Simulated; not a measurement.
# Liquid aqueous KCl at 298 K (187 atoms): cost and accuracy of settings, part 3 of 3

Aim: see how far forces, energy, pressure and gap of liquid aqueous KCl at 298 K (187 atoms) move when the settings change, and what each change costs. A setting counts as converged where the r.m.s. difference of forces stays under 1 % of the r.m.s. force.

Kohn-Sham DFT, PBE, PAW (set soft_2), plane waves.

The cell: 59 O, 118 H, 5 K and 5 Cl. The network of contacts between molecules at the start is that of the classical potential that made the cell. The functional has no dispersion term. Only the Γ point is sampled, in a cell whose shortest periodic width is 13 Å.

So far. Step 8 (Dispersion D3(BJ)+ATM): Forces differ from the reference by 3.2 meV/Å r.m.s., 0.58 % of their size; the pressure by -0.62 GPa. Step 9 (Other settings): Forces differ from the reference by 16 meV/Å r.m.s., 2.8 % of their size; the pressure by -0.64 GPa and the gap by +0.0059 eV. It took 37 s and 12 cycles; the reference's time can't be set against it, since the two runs asked for unlike analyses.

### 11. The reference in detail

With the settings judged, the reference run is read for its physics.

Neighbours are counted within 1.21 Å (H-O), 3.18 Å (O-K), 3.57 Å (Cl-K).

Length of the force by element and coordination:

```
element  coordination  atoms  mean length of the force (eV/Å)  spread   least   most
     Cl           all      5                            0.429   0.129   0.270  0.627
     Cl             0      2                            0.449   0.179   0.270  0.627
     Cl             1      3                            0.416   0.076   0.359  0.523
      H           all    118                             1.01   0.304   0.264   1.79
      K           all      5                            0.476   0.198   0.215  0.737
      K             6      3                            0.506   0.177   0.306  0.737
      K             7      2                            0.433   0.217   0.215  0.650
      O           all     59                            0.702   0.317  0.0849   1.48
      O             2     34                            0.713   0.323  0.0849   1.48
      O             3     21                            0.731   0.293   0.130   1.28
      O             4      4                            0.453   0.263   0.153  0.798
```

Löwdin charges by element and coordination (they lack the spilled electrons, 0.029 e an atom on average):

```
element  coordination  atoms  mean charge (e)  spread   least    most
     Cl           all      5           -0.518  0.0222  -0.552  -0.486
     Cl             0      2           -0.500  0.0144  -0.514  -0.486
     Cl             1      3           -0.530  0.0177  -0.552  -0.509
      H           all    118            0.382  0.0151   0.343   0.430
      K           all      5            0.837  0.0088   0.824   0.850
      K             6      3            0.832  0.0069   0.824   0.840
      K             7      2            0.843  0.0071   0.836   0.850
      O           all     59           -0.699  0.0329  -0.777  -0.631
      O             2     34           -0.684  0.0265  -0.737  -0.631
      O             3     21           -0.715  0.0296  -0.777  -0.669
      O             4      4           -0.746  0.0079  -0.754  -0.735
```

States in the cell by windows of 1 eV, zero at the Fermi level; the larger projections on atomic orbitals stand beside the total:

```
from (eV)  to (eV)  total   O p   H s  Cl p  O s
      -10       -9   46.2  31.3  13.6   0.3  0.1
       -9       -8   58.8  40.3  17.1   0.3  0.1
       -8       -7    7.6   5.2   2.2   0.1  0.0
       -7       -6   24.6  18.8   2.6   0.4  2.5
       -6       -5   43.0  33.9   3.3   1.0  4.1
       -5       -4   49.1  40.7   2.2   1.8  3.5
       -4       -3   85.9  66.5   0.7  16.9  0.8
       -3       -2   59.3  50.9   0.2   7.3  0.1
       -2       -1    4.1   3.9   0.0   0.0  0.0
       -1        1    0.0   0.0   0.0   0.0  0.0
        1        2    1.9   0.1   1.0   0.0  0.4
        2        3    2.2   0.2   1.3   0.0  0.4
        3        4   14.7   1.3   7.9   0.1  2.2
        4        5   24.5   2.2  12.2   0.2  3.0
```

Between -26 and -10 eV lie 163 more states.

The levels nearest the highest filled one (over half full), pooled over k-points and spins:

```
level less the highest filled one (eV)  occupation
                                -0.389           2
                                -0.365           2
                                -0.340           2
                                -0.162           2
                                -0.130           2
                                     0           2
                                  3.72           0
                                  4.51           0
                                  4.98           0
                                  5.02           0
                                  5.25           0
                                  5.30           0
```

Valence density in the bc plane at fractional x = 0.303, with atoms of O and H and Cl within 0.2 Å of it. It is the smooth field of the valence electrons, not physical close to the nuclei.

Ten steps, logarithmic in the rise over the least value, from '0' (0.0 e/Å³) to '9' (6.2 e/Å³), each cell a mean:
```
000111111000011111357997410000011110
000013443211111100124554210000122211
000124666642222110001111100001355321
000124565532333211111100100012465310
000112332211222223454311000011222100
000001100000111246898521000011110000
000000000000000136998621000000000000
000000000123321124676410000000000000
000000001356643112454210000122210000
000112222357765312344321112466521000
000123333344555323566653224688641000
000123332112222224666764223567641000
000011111112333234677653211234431000
000000000136776643445432100011222210
100000000258997631122210000001245542
212332100136886310112321000001256765
335776410013442100123432100000235665
236897520001111000124555310000012222
124675310012221000123455421000111100
002333100123321000001122211112333210
011111000012332110000000111125665321
122221000012454321111222110124554321
123321000001345432234565420001232211
112211000000123322467997520000000000
```
Columns run along b (12.7 Å), rows up along c (12.7 Å). Atoms in or near the plane, at fractional coordinates: O at (0.35, 0.38), H at (0.42, 0.42), H at (0.84, 0.13), H at (0.25, 0.87), H at (0.87, 0.86), H at (0.38, 0.57), H at (0.96, 0.32), O at (0.60, 0.99), H at (0.53, 0.01), O at (0.53, 0.74), H at (0.53, 0.66), Cl at (0.56, 0.51).

Electrostatic potential energy in the bc plane at fractional x = 0.303, with atoms of O and H and Cl within 0.2 Å of it. With pseudopotentials it is smooth inside the atoms' cores, unlike the true potential.

Values in eV, 13 rows by 16 columns, each cell a mean:
```
  4   4   4   4   4   4   3   3  -2 -17  -7   4   5   5   4   3
  5   5   0 -13 -15   3   3   3   5   5   4   3   4  -6 -10   4
  5   4   3   3   3   5   4   0  -8   2   4   4   5   2   1   5
  6   5   5   5   6   6   5  -2 -33  -9   5   5   6   6   6   6
  5   5   5   5   3  -3   3   3 -18   0   5   5   5   5   6   5
  5   4   4   2   0 -10 -16   2 -10 -12   2   1 -12  -9   5   5
  4   4   5   5   4   3   0   0 -27 -31   0   2  -2 -11   2   5
  4   4   5   5   3 -22 -24  -6   0  -1   4   5   4   3   2   3
  2   0   1   5   4 -15  -5   3   3   0   4   5   5   5  -9 -18
  3 -23 -14   5   6   5   4   5   5   1 -10   3   5   5   3  -3
  4   0   0   5   6   4   4   5   6   4  -3   3   4  -1   3   4
  4   4   4   5   5  -7  -5   5   5   4   3   4   3 -16  -1   2
  4   3   4   5   5   2   1   3 -13 -20 -15   3   4   5   4   4
```
Columns run along b (12.7 Å; values clipped at the 3rd and 97th percentile), rows up along c (12.7 Å). Atoms in or near the plane, at fractional coordinates: O at (0.35, 0.38), H at (0.42, 0.42), H at (0.84, 0.13), H at (0.25, 0.87), H at (0.87, 0.86), H at (0.38, 0.57), H at (0.96, 0.32), O at (0.60, 0.99), H at (0.53, 0.01), O at (0.53, 0.74), H at (0.53, 0.66), Cl at (0.56, 0.51).

Mean Löwdin charges: Cl -0.52, H +0.38, K +0.84, O -0.70 e (they miss 0.99 % of the electrons, so they add up to more than the cell's charge). The largest share in the top eV of filled states is O p (90 % of the projected weight), and in the lowest eV of empty states H s (63 % of the projected weight).

### 12. Structure statistics

Bonds and neighbours are counted at the geometry of the runs.

Density 1.17 g/cm³, 10.89 Å³ an atom.

Pair distribution functions g(r), in bins of 0.2 Å:

```
r (Å)  total   H-H   H-O  H-Cl   H-K   O-O  O-Cl
 0.90   2.92  0.00  7.35  0.00  0.00  0.00  0.00
 1.10   2.56  0.00  6.40  0.00  0.00  0.00  0.00
 1.30   0.00  0.00  0.00  0.00  0.00  0.00  0.00
 1.50   0.04  0.00  0.09  0.00  0.00  0.00  0.00
 1.70   1.48  2.68  1.04  0.00  0.00  0.00  0.00
 1.90   0.54  0.35  0.92  1.05  0.00  0.00  0.00
 2.10   0.42  0.57  0.24  2.79  0.00  0.00  0.00
 2.30   0.68  1.15  0.26  3.43  0.00  0.00  0.00
 2.50   0.76  1.53  0.17  0.88  0.22  0.21  0.00
 2.70   0.82  0.75  0.55  0.38  0.36  1.92  0.00
 2.90   0.98  0.77  0.85  0.16  1.29  2.03  1.24
 3.10   1.03  0.77  1.25  0.00  2.29  0.92  3.40
 3.30   1.16  0.86  1.42  0.77  2.02  0.93  2.81
 3.50   1.12  0.99  1.27  1.25  1.92  0.95  0.92
 3.70   1.21  1.22  1.20  1.92  1.20  1.33  0.61
 3.90   1.06  1.14  1.08  1.18  0.82  1.02  0.17
 4.10   1.04  1.05  1.01  1.14  0.81  1.24  0.65
 4.30   1.04  1.05  1.09  0.67  0.81  1.10  0.45
 4.50   1.05  1.15  0.99  1.14  0.41  0.87  2.20
 4.70   0.95  0.95  0.94  1.18  0.68  1.01  0.86
 4.90   0.89  0.98  0.75  0.80  1.50  0.77  1.58
 5.10   1.04  0.93  1.06  1.32  1.21  1.04  1.58
 5.30   0.95  0.88  1.01  1.26  1.07  1.01  0.79
 5.50   0.98  1.04  0.98  0.91  1.14  0.75  0.91
 5.70   0.89  0.88  0.91  0.97  0.97  0.80  0.94
 5.90   0.97  0.91  1.01  0.79  1.15  1.06  0.64
 6.10   0.96  1.02  0.91  0.71  0.93  1.14  1.04
```

Bonds by pair of elements; cutoffs follow the first minimum of g(r), held within bounds set by covalent radii, and pairs that aren't listed don't count as bonded:

```
pair A-B  cutoff (Å)  bonds  mean length (Å)  spread (Å)  shortest (Å)  B about A  A about B
     H-O        1.21    118                1           0             1          1          2
     O-K        3.18     29             2.76       0.137          2.52      0.492        5.8
    Cl-K        3.57      3             3.40       0.135          3.21        0.6        0.6
```

How many atoms have how many bonded neighbours:

```
element  mean  0    1   2   3  4  6  7
     Cl   0.6  2    3   0   0  0  0  0
      H     1  0  118   0   0  0  0  0
      K   6.4  0    0   0   0  0  3  2
      O  2.49  0    0  34  21  4  0  0
```

Bond angles, per cent of each kind in bins of 5°:

```
angle (°)  O-K-O  H-O-H  H-O-K  Cl-K-O
    55–60    1.4    0.0    0.0     0.0
    60–65    4.1    0.0    1.7     0.0
    65–70    6.9    0.0    0.0     0.0
    70–75    8.2    0.0    0.0     7.7
    75–80    6.9    0.0    3.5     7.7
    80–85    8.2    0.0    5.2     7.7
    85–90    9.6    0.0    3.5     0.0
    90–95    9.6    0.0    3.5     7.7
   95–100    6.9    0.0   10.3    15.4
  100–105    5.5    0.0    6.9     7.7
  105–110    2.7  100.0    6.9     7.7
  110–115    2.7    0.0   10.3    15.4
  115–120    0.0    0.0    8.6     0.0
  120–125    1.4    0.0   12.1     0.0
  125–130    2.7    0.0   10.3     0.0
  130–135    1.4    0.0    3.5     0.0
  135–140    4.1    0.0    5.2     0.0
  140–145    2.7    0.0    1.7     0.0
  145–150    5.5    0.0    3.5     0.0
  150–155    5.5    0.0    1.7     7.7
  155–160    2.7    0.0    1.7     0.0
  160–165    1.4    0.0    0.0     7.7
  165–170    0.0    0.0    0.0     7.7
```

Bond angles (no mean is given where the spread exceeds 20°):

```
 angle  count  mean (°)  spread (°)
 O-K-O     73         -           -
 H-O-H     59       110           0
 H-O-K     58       113        19.9
Cl-K-O     13         -           -
 K-O-K      4      92.5           4
```

Hydrogen bonds between water molecules (O–O under 3.5 Å, H–O···O angle under 30°):

```
hydrogen bonds to other water  molecules
                            0          3
                            1          6
                            2         25
                            3         14
                            4          9
                            5          2
```

First shells of the ions:

```
ion  count                 shell  mean number
  K      5  water O within 3.6 A          6.4
```

Bond length by coordination (bonds to H left out):

```
element  coordination  atoms  mean bond length (Å)
     Cl             1      3                  3.40
      K             6      3                  2.87
      K             7      2                  2.75
      O             3     21                  2.75
      O             4      4                  2.77
```

With the cutoffs above, 60 % of Cl atoms have 1, all H atoms have 1, 60 % of K atoms have 6 and 58 % of O atoms have 2 bonded neighbours. The 59 water molecules hold 2.44 hydrogen bonds each to other water on average, with a mean O–O distance of 2.85 Å. Ion shells in this frame: K 6.4 (water O within 3.6 Å).

A closer look about H33, picked at random: 10 atoms, nearest first, numbered in the order of the input, with positions taken from that point.

```
 atom      x      y      z  distance (Å)  bonds  Löwdin charge (e)     Fx     Fy  Fz (eV/Å)
  H33   0.00   0.00   0.00          0.00      1               0.39  -0.66  -0.79       0.89
  O31  -0.35  -0.47   0.81          1.00      2              -0.70   0.31   0.59      -0.19
  H32  -0.31  -1.45   0.68          1.63      1               0.36   0.10   0.36      -0.51
 H108  -1.51   0.22   1.93          2.46      1               0.38   0.80   0.57       0.29
 H131   1.85   0.33   1.66          2.50      1               0.40   0.68   0.58      -0.95
 H132   2.52   0.58   0.19          2.59      1               0.38   0.19  -0.49       0.51
Cl184  -1.31   1.25  -1.91          2.64      1              -0.55   0.24  -0.23       0.13
 O130   2.52   0.86   1.15          2.90      2              -0.69  -0.66  -0.08       0.52
 H104   0.79   0.85  -2.77          3.01      1               0.38   0.38   0.03      -0.92
 H125  -0.58   3.11   0.06          3.16      1               0.39   0.63   1.28       0.17
```

The column of bonds counts only the pairs H-O within 1.21 Å, O-K within 3.18 Å, Cl-K within 3.57 Å; other neighbours, such as metal atoms beside each other in a compound, aren't counted, and periodic images can show an atom twice.

### 13. Results

```json
{
  "free energy per atom": "-259.2451 eV/atom",
  "pressure": "-1.233 GPa",
  "r.m.s. force component": "0.5489 eV/Å",
  "gap (highest filled to lowest empty level)": "3.716 eV",
  "wall time of the 8 DFT runs": "5 min"
}
```

In words: Tightening the reference moves its forces by 1.1 % with a cutoff of 500 eV, so it isn't converged in the basis. No finished run tests a denser k-mesh on its own, so convergence there is open. Of the other numerical variants, cutoff 300 eV (3.3 %) lies over 1 %. Hamiltonian.dispersion = "d4", hamiltonian.pseudopotentials.kind = "paw" and hamiltonian.pseudopotentials.source = "dft" (2.8 %) is in doubt, since the dispersion model switches parameters near this geometry. Among the changes of functional, dispersion, potentials or spin set against this reference that can be judged, functional PBE0 moves the forces most, by 349 meV/Å r.m.s. (64 %). Left aside here: hamiltonian.dispersion = "d4", hamiltonian.pseudopotentials.kind = "paw" and hamiltonian.pseudopotentials.source = "dft" (16 meV/Å). The gap changes by +2.57 eV with PBE0.

Between filled and empty levels lie 3.72 eV (at Γ alone); a semilocal functional tends to put such gaps too low. In a disordered cell it changes from sample to sample and from frame to frame. With the cutoffs above, 60 % of Cl atoms have 1, all H atoms have 1, 60 % of K atoms have 6 and 58 % of O atoms have 2 bonded neighbours. The 59 water molecules hold 2.44 hydrogen bonds each to other water on average, with a mean O–O distance of 2.85 Å.

What to keep in mind: The force components of 0.55 eV/Å r.m.s. reflect the temperature of the frame as well as the gap between the generating potential and DFT, above all in bond lengths inside molecules. The pressure of a single frame lacks the kinetic term.

Wall times in the study that this comes from, which may hold more runs than are used here (K5H118Cl5O59, 187 atoms, k-mesh 1×1×1), all on 16 threads of Arm Neoverse V2, shared host:

| run | level | cutoff | wall time |
| --- | --- | --- | --- |
| SCF and DOS | PBE | 420 eV | 10 s |
| SCF and DOS | PBE | 500 eV | 12 s |
| SCF and DOS | PBE | 1380 eV | 66 s |
| SCF and DOS | revPBE | 420 eV | 9.9 s |
| SCF and DOS | PBE0 | 420 eV | 2.4 min |
| SCF and DOS (altered settings) | PBE | 300 eV | 6.7 s |
| SCF and DOS | PBE+D3(BJ) | 420 eV | 10 s |
| SCF and DOS | PBE+D4 | 930 eV | 37 s |

[Logs are printed without paths, hosts, clocks, repeated set-up lines and the standing remarks that a program may print on its own settings, such as how far it seeks lower states.]

[Hosts, paths, dates, database ids (printed as entryN), source tags and the programs' standing remarks are cut or masked in the printed files.]
